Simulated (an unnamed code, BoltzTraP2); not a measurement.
## Band extrema and thermoelectric coefficients of PbO (invented, zincblende type)

Wanted: the gap, valleys, effective masses and constant-relaxation-time transport of PbO (invented, zincblende type).

Method: DFT PBE, scalar-relativistic, plane waves, PAW, in the unnamed code.

## Step 1: The structure

The structure is cubic, space group F-43m (No. 216). The conventional cell has a = 4.965 Å, b = 4.965 Å, c = 4.965 Å, α = 90.00°, β = 90.00°, γ = 90.00°. Nearest to Pb lie 4 O at 2.15 Å. Nearest to O lie 4 Pb at 2.15 Å. Farther neighbours and most contacts between anions are not listed.

Coordinates:

```cif
data_structure
_symmetry_space_group_name_H-M 'P 1'
_symmetry_Int_Tables_number 1
_cell_length_a 3.5109
_cell_length_b 3.5109
_cell_length_c 3.5109
_cell_angle_alpha 60.000
_cell_angle_beta 60.000
_cell_angle_gamma 60.000
_cell_volume 30.60
loop_
_atom_site_label
_atom_site_type_symbol
_atom_site_fract_x
_atom_site_fract_y
_atom_site_fract_z
_atom_site_occupancy
Pb1 Pb 0.00000 0.00000 0.00000 1
O2 O 0.75000 0.75000 0.75000 1
```

## Step 2: A first look on a coarse mesh

A cheap first run: it tells metal from semiconductor and sets the mesh and the occupations of what follows.

Input file input.yaml:

```yaml
crystal:
  lattice:
    - [0.0, 2.48261, 2.48261]
    - [2.48261, 0.0, 2.48261]
    - [2.48261, 2.48261, 0.0]
  atoms:
    - { symbol: Pb, position: [0.0, 0.0, 0.0] }
    - { symbol: O, position: [0.75, 0.75, 0.75] }
kpoints:
  mp_grid: { grid: [6, 6, 6] }
hamiltonian:
  xc: pbe
scf:
  occupations: { method: gaussian, width: 0.1 }
output:
  forces: true
  stress: true
  eigenvalues: true
```

Started as:

```console
dft run input.yaml --threads 2 --pin off --max-ram 5120MiB --backend cpu --events-out ev --progress --plain --runs-dir out
```

Numbers of over 12 decimals in the logs are rounded to 6 here.

The program printed:

```text
Engine: dft, aarch64-unknown-linux-gnu
Pseudopotentials: kind: paw
Pseudopotential: Pb, paw, valence charge 14, recommended cutoff 420 eV (normal), Pb.paw
Pseudopotential: O, paw, valence charge 6, recommended cutoff 420 eV (normal), O.paw
Functional definition: PBE
  parameter kappa = 0.804
  parameter beta = 0.066725
  exchange = pbe_x(kappa = kappa, mu = beta*pi^2/3)
  correlation = pbe_c(beta = beta)
Crystal: 2 atoms, lattice volume = 30.602 Å³
Basis set: ecut = 420 eV, 609 PW (Γ), exchange–correlation on 48×48×48 points (8 copies of the dense FFT grid, shifted against one another)
Bands: 14, of which v1, the nominal top of the filled ones, is band 10 counted from 1 (9 counted from 0)
Symmetry: 24 space group operations
Space group: F-43m (ITA 216), of the structure as read, at distance tolerance 3.1e-5 Å
k-points: 16 of 216 (time reversal used)
Non-local potential: Pb, projectors of the file, l = 0: 2, l = 1: 2, l = 2: 2, l = 3: 2
Non-local potential: O, projectors of the file, l = 0: 2, l = 1: 2, l = 2: 1
PAW form: soft (Blöchl's): semilocal exchange-correlation on the pseudo side does not see the compensation charge
PAW one-centre angular grid: Pb, 590 points (default); XC on 64 Gauss nodes
PAW one-centre angular grid: O, 110 points (default); XC on 64 Gauss nodes
Initial density: superposition of atomic densities (neutral atoms: chi_scale 0, normalization atom), corrected by the library's trained network
Initial wavefunctions: pseudopotential atomic-orbital guess
Functional: x = pbe(κ = 0.804, μ = 0.219515), c = pbe(β = 0.066725)
SCF iter   1: F=—  HF=-12471.351035 eV  |F-HF|=—  |Δ(HF+E_count)|=         —  Δρ=5.10e-3  dr2=6.29e-3  ethr=1.77e-3  ⟨swp⟩=5.8  Hψ=1280  notcnv=0
preconditioner: auto → none  [insulator: Δε(μ)=0.574 eV  Ē_g=18.633 eV  σ=0.100 eV  W_gap=0.75  n_scr=14 (ndim 8)  ℏωp=30.0 eV  f_vac=0.008  D(μ)=0.51/eV (n_scr^D=0)  ε∞_Penn≈3.6]
SCF iter   2: F=—  HF=-12471.351609 eV  |F-HF|=—  |Δ(HF+E_count)|=   5.74e-4  Δρ=2.28e-3  dr2=1.27e-3  ethr=3.15e-5  ⟨swp⟩=2.1  Hψ=416  notcnv=0
SCF iter   3: F=—  HF=-12471.351866 eV  |F-HF|=—  |Δ(HF+E_count)|=   2.57e-4  Δρ=2.41e-4  dr2=1.92e-5  ethr=6.37e-6  ⟨swp⟩=2.5  Hψ=340  notcnv=0
SCF iter   4: F=—  HF=-12471.351880 eV  |F-HF|=—  |Δ(HF+E_count)|=   1.40e-5  Δρ=2.64e-5  dr2=9.08e-8  ethr=9.62e-8  ⟨swp⟩=2.0  Hψ=318  notcnv=0
iter 5 did not close the SCF: its close was put off for the readings that it lacked (scf_convergence_deferred on its scf_iter line)
SCF iter   5: F=-12471.351880 eV  HF=-12471.351880 eV  |F-HF|=1.37e-8  |Δ(HF+E_count)|=   4.59e-8  Δρ=8.27e-6  dr2=1.84e-8  ethr=4.54e-10  ⟨swp⟩=2.4  Hψ=386  notcnv=0
SCF iter   6: F=-12471.351880 eV  HF=-12471.351880 eV  |F-HF|=2.36e-11  |Δ(HF+E_count)|=   4.79e-9  Δρ=1.37e-6  dr2=4.75e-10  ethr=9.19e-11  ⟨swp⟩=4.5  Hψ=1129  notcnv=0
SCF 1 converged in 6 iterations: F = -12471.351880 eV  dr2 = 4.75e-10
  greatest PAW one-centre occupation: 0.980 electrons in one spin orbital (limit 2), on the Pb atom at site 0 (counted from 0), in its partial waves of l = 2
SCF converged after 6 iterations
Free energy (F): -12471.351880 eV
Harris-Foulkes:  -12471.351880 eV  (|F-HF|=2.36e-11)
Internal energy: -12471.349310 eV  (E = F + TS)
E sigma→0 (E₀):  -12471.350595 eV
Entropy (-TS):   -0.002570 eV (-1.285 meV/atom)
Fermi energy:    14.365719 eV
--- Per-component energies (eV) ---
  E_band       = 22.324913
  E_kinetic    = 476.680506
  E_local      = -1243.281398  (includes V_loc(G=0)·N_el)
  E_nonlocal   = 399.942477
  E_hartree    = 496.094726
  E_xc         = -298.683301
  E_vxc        = -232.107898  (∫ρ·V_xc dr)
  E_paw        = -10564.344315  (= ΣΔE_a)
  E_vpaw       = -371.101515  (= ΣTr[D̂ρ^β])
  E_aug_tail   = 0.002441  (compensation charges beyond the density's cutoff)
  E_ewald      = -1737.760447
  E_smearing   = -0.002570  (= −TS)
  E_closure    = -0.000000  (closes the sum)
  Σ components = -12471.351880   (vs F -12471.351880, Δ=0.00e0)
--- Forces (eV/Å), atoms counted from 1 ---
  atom   1  Pb     0.00000000    -0.00000000     0.00000000
  atom   2  O     -0.00000000     0.00000000     0.00000000
  max |Σ_I F_I| component: 2.22e-16 eV/Å
--- Stress (GPa, compression-positive) ---
       54.906427       0.000000      -0.000000
       -0.000000      54.906427       0.000000
        0.000000       0.000000      54.906427
  P = ⅓ Tr σ = 54.9064 GPa (549.064 kbar)
--- Band table (eV; the first three rows and the last of 16) ---
  k-point 0: bands = [... 6 lower, 6.7288, 9.8801, 9.8801, 9.8801, 20.2527, 20.2528, 20.2528, 24.6032]
  k-point 1: bands = [... 6 lower, 6.0892, 9.6726, 9.6726, 10.2606, 18.1200, 20.4423, 20.4423, 24.6522]
  k-point 2: bands = [... 6 lower, 4.5496, 9.2670, 9.2670, 10.9797, 16.3665, 20.5336, 20.5336, 23.4447]
  k-point 15: bands = [... 6 lower, 4.0349, 7.3034, 7.5661, 14.3168, 14.9031, 18.9435, 19.3158, 23.2268]
```

It took 0.5 s on 2 threads of Arm Neoverse V2, shared host; peak memory 0.26 GiB.

Numbers from this step:

```yaml
free_energy: -12471.3519 eV
energy_at_zero_smearing: -12471.3506 eV
smearing_term_ts: 0.002570 eV
pressure: 54.91 GPa
energy_per_atom: -6235.6753 eV
volume_per_atom: 15.30 Å³
gap_on_the_ground_state_mesh: 0 eV
```

The cell starts compressed (54.9 GPa), and the mesh shows no gap.

## Step 3: Rough relaxation

The start is far from rest, so a rough relaxation on the coarse mesh comes first.

Changes to input.yaml since step 2:

```diff
@@ -9,3 +9,3 @@
 kpoints:
-  mp_grid: { grid: [6, 6, 6] }
+  mp_grid: { grid: [8, 8, 8] }
 hamiltonian:
@@ -18 +18,6 @@
   eigenvalues: true
+relax:
+  adjacent_minimum: "off"
+  f_tol: 0.05
+  max_steps: 80
+  cell: { stress_tol: 0.5 }
```

The program printed:

```text
[...]
Crystal: 2 atoms, lattice volume = 30.602 Å³
Basis set: ecut = 420 eV, 609 PW (Γ), exchange–correlation on 48×48×48 points (8 copies of the dense FFT grid, shifted against one another)
Bands: 14, of which v1, the nominal top of the filled ones, is band 10 counted from 1 (9 counted from 0)
Symmetry: 24 space group operations
[...]
k-points: 29 of 512 (time reversal used)
[...]
SCF iter   1: F=—  HF=-12471.346383 eV  |F-HF|=—  |Δ(HF+E_count)|=         —  Δρ=6.43e-3  dr2=1.09e-2  ethr=1.77e-3  ⟨swp⟩=5.8  Hψ=2323  notcnv=0
[...]
SCF iter   6: F=-12471.346862 eV  HF=-12471.346862 eV  |F-HF|=8.87e-8  |Δ(HF+E_count)|=   1.16e-6  Δρ=1.40e-5  dr2=7.19e-8  ethr=5.00e-10  ⟨swp⟩=7.9  Hψ=2123  notcnv=0
SCF 1 converged in 6 iterations: F = -12471.346862 eV  dr2 = 7.19e-8
[...]
relax step   1: F+E_penalty+E_count = -12471.34686194 eV  Δ(F+E_penalty+E_count) = +0.000e0 eV  max|allowed force component| = 9.622e-16 eV/Å  Δτ_max = 0.0000 Å  P = +54.493 GPa  Ω = 30.602 Å³  (6 SCF iters, dr2 threshold 1.00e-7 eV, accepted)
Crystal: 2 atoms, lattice volume = 35.300 Å³
Basis set: ecut = 420 eV, 701 PW (Γ), exchange–correlation on 48×48×48 points (8 copies of the dense FFT grid, shifted against one another)
[...]
iter 1 solved again at ethr=4.14e-4 eV; its pass at ethr=3.10e-3 eV (dr2=8.28e-2 eV) is discarded
[...]
SCF iter   6: F=-12472.469666 eV  HF=-12472.469666 eV  |F-HF|=3.40e-8  |Δ(HF+E_count)|=   4.28e-7  Δρ=1.43e-5  dr2=7.08e-8  ethr=1.00e-9  ⟨swp⟩=7.8  Hψ=2199  notcnv=0
SCF 2 converged in 6 iterations: F = -12472.469666 eV  dr2 = 7.08e-8
[...]
relax step   2: F+E_penalty+E_count = -12472.46966607 eV  Δ(F+E_penalty+E_count) = -1.123e0 eV  max|allowed force component| = 8.697e-16 eV/Å  Δτ_max = 0.0000 Å  P = +25.274 GPa  Ω = 35.300 Å³  energy of the carried Pulay correction = -1.004e-2 eV  (6 SCF iters, dr2 threshold 2.00e-7 eV, accepted)
Crystal: 2 atoms, lattice volume = 40.427 Å³
Basis set: ecut = 420 eV, 749 PW (Γ), exchange–correlation on 48×48×48 points (8 copies of the dense FFT grid, shifted against one another)
[...]
SCF iter   6: F=-12472.943759 eV  HF=-12472.943759 eV  |F-HF|=1.28e-7  |Δ(HF+E_count)|=   2.59e-6  Δρ=1.72e-5  dr2=1.88e-7  ethr=1.00e-9  ⟨swp⟩=5.2  Hψ=2274  notcnv=0
SCF 3 converged in 6 iterations: F = -12472.943759 eV  dr2 = 1.88e-7
relax step   3: F+E_penalty+E_count = -12472.94375921 eV  Δ(F+E_penalty+E_count) = -4.741e-1 eV  max|allowed force component| = 6.661e-16 eV/Å  Δτ_max = 0.0000 Å  P = +6.560 GPa  Ω = 40.427 Å³  energy of the carried Pulay correction = -1.951e-2 eV  (6 SCF iters, dr2 threshold 2.00e-7 eV, accepted)
[...]
relax step   4: F+E_penalty+E_count = -12472.98935902 eV  Δ(F+E_penalty+E_count) = -4.560e-2 eV  max|allowed force component| = 6.291e-16 eV/Å  Δτ_max = 0.0000 Å  P = +0.878 GPa  Ω = 42.592 Å³  energy of the carried Pulay correction = -2.311e-2 eV  (6 SCF iters, dr2 threshold 2.00e-7 eV, accepted)
[...]
relax step   5: F+E_penalty+E_count = -12472.98979019 eV  Δ(F+E_penalty+E_count) = -4.312e-4 eV  max|allowed force component| = 5.921e-16 eV/Å  Δτ_max = 0.0000 Å  P = +0.029 GPa  Ω = 42.947 Å³  energy of the carried Pulay correction = -2.368e-2 eV  (4 SCF iters, dr2 threshold 2.00e-7 eV, accepted)
[...]
relax step   6: F+E_penalty+E_count = -12473.13343805 eV  Δ(F+E_penalty+E_count) = -1.436e-1 eV  max|allowed force component| = 7.031e-16 eV/Å  Δτ_max = 0.0000 Å  P = +3.938 GPa  Ω = 42.947 Å³  stress off target by 3.94e0 GPa  SCF on the basis re-selected at this cell (its energy is not comparable with the rows above)  (7 SCF iters)
[...]
relax step   7: F+E_penalty+E_count = -12473.15608201 eV  Δ(F+E_penalty+E_count) = -2.264e-2 eV  max|allowed force component| = 6.291e-16 eV/Å  Δτ_max = 0.0000 Å  P = +1.103 GPa  Ω = 44.639 Å³  energy of the carried Pulay correction = -3.504e-3 eV  (5 SCF iters, dr2 threshold 2.00e-7 eV, accepted)
[...]
relax step   8: F+E_penalty+E_count = -12473.15673373 eV  Δ(F+E_penalty+E_count) = -6.517e-4 eV  max|allowed force component| = 4.071e-16 eV/Å  Δτ_max = 0.0000 Å  P = +0.002 GPa  Ω = 45.394 Å³  energy of the carried Pulay correction = -5.425e-3 eV  (5 SCF iters, dr2 threshold 2.00e-7 eV, accepted)
[...]
SCF iter   6: F=-12473.162457 eV  HF=-12473.162457 eV  |F-HF|=2.73e-9  |Δ(HF+E_count)|=   2.41e-7  Δρ=1.66e-6  dr2=3.00e-10  ethr=1.00e-11  ⟨swp⟩=4.1  Hψ=1870  notcnv=0
SCF 9 converged in 6 iterations: F = -12473.162457 eV  dr2 = 3.00e-10
relax step   9: F+E_penalty+E_count = -12473.16245711 eV  Δ(F+E_penalty+E_count) = -5.723e-3 eV  max|allowed force component| = 3.701e-16 eV/Å  Δτ_max = 0.0000 Å  P = +0.041 GPa  Ω = 45.394 Å³  stress off target by 4.13e-2 GPa  SCF on the basis re-selected at this cell (its energy is not comparable with the rows above)  (6 SCF iters)
[...]
SCF converged after 6 iterations
Free energy (F): -12473.162457 eV
[...]
Internal energy: -12473.162456 eV  (E = F + TS)
E sigma→0 (E₀):  -12473.162457 eV
Entropy (-TS):   -0.000001 eV (-0.001 meV/atom)
Fermi energy:    7.567883 eV
[...]
--- Stress (GPa, compression-positive) ---
        0.041252       0.000000      -0.000000
        0.000000       0.041252       0.000000
       -0.000000      -0.000000       0.041252
  P = ⅓ Tr σ = 0.0413 GPa (0.413 kbar)
--- Band table (eV; the first three rows and the last of 29) ---
  k-point 0: bands = [... 6 lower, 0.4843, 5.1752, 5.1752, 5.1752, 12.4837, 12.4837, 12.4837, 15.2909]
  k-point 1: bands = [... 6 lower, 0.3689, 5.1051, 5.1051, 5.2240, 11.4307, 12.5493, 12.5493, 16.4255]
  k-point 2: bands = [... 6 lower, 0.0693, 4.9432, 4.9432, 5.2726, 10.2861, 12.6555, 12.6555, 16.5310]
  k-point 28: bands = [... 6 lower, -0.3655, 3.6505, 3.7124, 7.3018, 9.7680, 10.5389, 12.4512, 15.9443]
--- Relaxed structure (7 steps of the walk, 7 accepted, 2 SCFs on fresh bases) ---
  F+E_penalty+E_count = -12473.16245711 eV   max|allowed force component| = 3.701e-16 eV/Å   (the final SCF, on the basis selected at the relaxed cell)
  cell:  # Å, volume = 45.3942 Å³
    - [0, 2.831327, 2.831327]
    - [2.831327, 0, 2.831327]
    - [2.831327, 2.831327, 0]
  atoms:
    - { symbol: Pb, position: [0, 0, 0] }
    - { symbol: O, position: [0.75, 0.75, 0.75] }
```

It took 8.7 s on 2 threads; peak memory 0.3 GiB; 16 s of CPU time.

Relaxation path:

| step | energy less that of the first step (eV) | largest force component (eV/Å) | pressure (GPa) | volume (Å³) |
| --- | --- | --- | --- | --- |
| 1 | 0.0000 | 0.0000 | 54.49 | 30.60 |
| 2 | -1.1228 | 0.0000 | 25.27 | 35.30 |
| 3 | -1.5969 | 0.0000 | 6.56 | 40.43 |
| 4 | -1.6425 | 0.0000 | 0.88 | 42.59 |
| 5 | -1.6429 | 0.0000 | 0.03 | 42.95 |
| 6* | -1.7866 | 0.0000 | 3.94 | 42.95 |
| 7 | -1.8092 | 0.0000 | 1.10 | 44.64 |
| 8 | -1.8099 | 0.0000 | 0.00 | 45.39 |
| 9* | -1.8156 | 0.0000 | 0.04 | 45.39 |

Relaxation steps marked * repeat the geometry before them on a plane-wave basis chosen anew for their cell, so energy and pressure can jump there.

Forces are held to the 24 operations that the run works with; a distortion that breaks them can't arise in this run.

| cell as run | before | after | change |
| --- | --- | --- | --- |
| a (Å) | 3.511 | 4.004 | +14.0 % |
| b (Å) | 3.511 | 4.004 | +14.0 % |
| c (Å) | 3.511 | 4.004 | +14.0 % |
| volume (Å³/atom) | 15.30 | 22.70 | +48.3 % |

Final coordinates:

```xyz
2
Lattice="0.0000 2.8313 2.8313 2.8313 0.0000 2.8313 2.8313 2.8313 0.0000" Properties=species:S:1:pos:R:3 pbc="T T T"
Pb    0.0000    0.0000    0.0000
O     4.2470    4.2470    4.2470
```

This step gave:

- free energy: -12473.1625 eV
- pressure: 0.04125 GPa
- energy per atom: -6236.5812 eV
- volume per atom: 22.70 Å³
- VBM k: 0.25, -0.5, -0.25
- CBM k: 0, -0.5, -0.5
- gap on the ground-state mesh: 0.5196 eV
- direct gap on the ground-state mesh: 0.6996 eV

The relaxation ends with a pressure of 0.04 GPa.

## Step 4: Relaxing the structure

Gaps and masses hang on the geometry, which is therefore relaxed at this level first.

Input file input.yaml:

```yaml
crystal:
  lattice:
    - [0.0, 2.8313267974, 2.8313267974]
    - [2.8313267974, 0.0, 2.8313267974]
    - [2.8313267974, 2.8313267974, 0.0]
  atoms:
    - { symbol: Pb, position: [0.0, 0.0, 0.0] }
    - { symbol: O, position: [0.75, 0.75, 0.75] }
kpoints:
  mp_grid: { grid: [12, 12, 12] }
hamiltonian:
  xc: pbe
scf:
  occupations: { method: gaussian, width: 0.02 }
output:
  forces: true
  stress: true
  eigenvalues: true
relax:
  adjacent_minimum: "off"
  f_tol: 0.005
  max_steps: 80
  cell: { stress_tol: 0.05 }
```

The program printed:

```text
[...]
Crystal: 2 atoms, lattice volume = 45.394 Å³
Basis set: ecut = 420 eV, 893 PW (Γ), exchange–correlation on 54×54×54 points (8 copies of the dense FFT grid, shifted against one another)
Bands: 14, of which v1, the nominal top of the filled ones, is band 10 counted from 1 (9 counted from 0)
Symmetry: 24 space group operations
[...]
k-points: 72 of 1728 (time reversal used)
[...]
k-point 71: bands = [... 6 lower, -0.3655, 3.6504, 3.7123, 7.3017, 9.7680, 10.5389, 12.4512, 15.9443]
--- Relaxed structure (1 steps of the walk, 1 accepted, 1 SCFs on fresh bases) ---
[...]
cell:  # Å, volume = 45.3942 Å³
    - [0.0, 2.8313267974, 2.8313267974]
    - [2.8313267974, 0.0, 2.8313267974]
    - [2.8313267974, 2.8313267974, 0.0]
  atoms:
    - { symbol: Pb, position: [0.0, 0.0, 0.0] }
    - { symbol: O, position: [0.750000, 0.750000, 0.750000] }
[key lines of the parts left out:]
SCF converged after 5 iterations
Free energy (F): -12473.162486 eV
Fermi energy:    7.561776 eV
P = ⅓ Tr σ = 0.0401 GPa (0.401 kbar)
```

The job ended after 5.3 s (2 threads; peak memory 0.36 GiB; 10 s of CPU time).

Little changed from the start: no atom moved by 0.005 Å and no cell edge by 0.1 %.

This step gave:

| Property | Result |
| --- | --- |
| pressure | 0.04012 GPa |

## Step 5: Tighter thresholds

The runs that follow take small differences, which need a base closer to rest than an ordinary relaxation gives.

input.yaml, the sections that differ from step 4:

```yaml
scf:
  occupations: { method: fixed }
relax:
  adjacent_minimum: "off"
  f_tol: 0.001
  max_steps: 60
  cell: { stress_tol: 0.01 }
# crystal, kpoints, hamiltonian, output: as in step 4
```

The program printed:

```text
[...]
Crystal: 2 atoms, lattice volume = 45.394 Å³
Basis set: ecut = 420 eV, 893 PW (Γ), exchange–correlation on 54×54×54 points (8 copies of the dense FFT grid, shifted against one another)
Bands: 14, of which v1, the nominal top of the filled ones, is band 10 counted from 1 (9 counted from 0)
Symmetry: 24 space group operations
[...]
k-points: 72 of 1728 (time reversal used)
[...]
k-point 71: bands = [... 6 lower, -0.3718, 3.6459, 3.7077, 7.2932, 9.7603, 10.5294, 12.4419, 15.9339]
--- Relaxed structure (3 steps of the walk, 3 accepted, 1 SCFs on fresh bases) ---
[...]
cell:  # Å, volume = 45.4220 Å³
    - [0, 2.831905, 2.831905]
    - [2.831905, 0, 2.831905]
    - [2.831905, 2.831905, 0]
  atoms:
    - { symbol: Pb, position: [0, 0, 0] }
    - { symbol: O, position: [0.75, 0.75, 0.75] }
[key lines of the parts left out:]
SCF converged after 6 iterations
Free energy (F): -12473.162460 eV
Fermi energy:    7.293162 eV
P = ⅓ Tr σ = 0.0017 GPa (0.017 kbar)
```

Wall time 9.5 s (2 threads); peak memory 0.35 GiB; 19 s of CPU time.

Little changed from the start: no atom moved by 0.005 Å and no cell edge by 0.1 %.

Numbers from this step:

| Quantity | Value |
| --- | --- |
| pressure | 0.001682 GPa |
| volume per atom | 22.71 Å³ |
| gap on the ground-state mesh | 0.5211 eV |
| direct gap on the ground-state mesh | 0.7011 eV |

(Part 1 of 3 ends here.)

[Launcher and loader lines and one remark on files are left out of these logs.]

[Logs are printed without paths, hosts, clocks, repeated set-up lines and the standing remarks that a program may print on its own settings, such as how far it seeks lower states.]

[Hosts, paths, dates, database ids (printed as entryN), source tags and the programs' standing remarks are cut or masked in the printed files.]
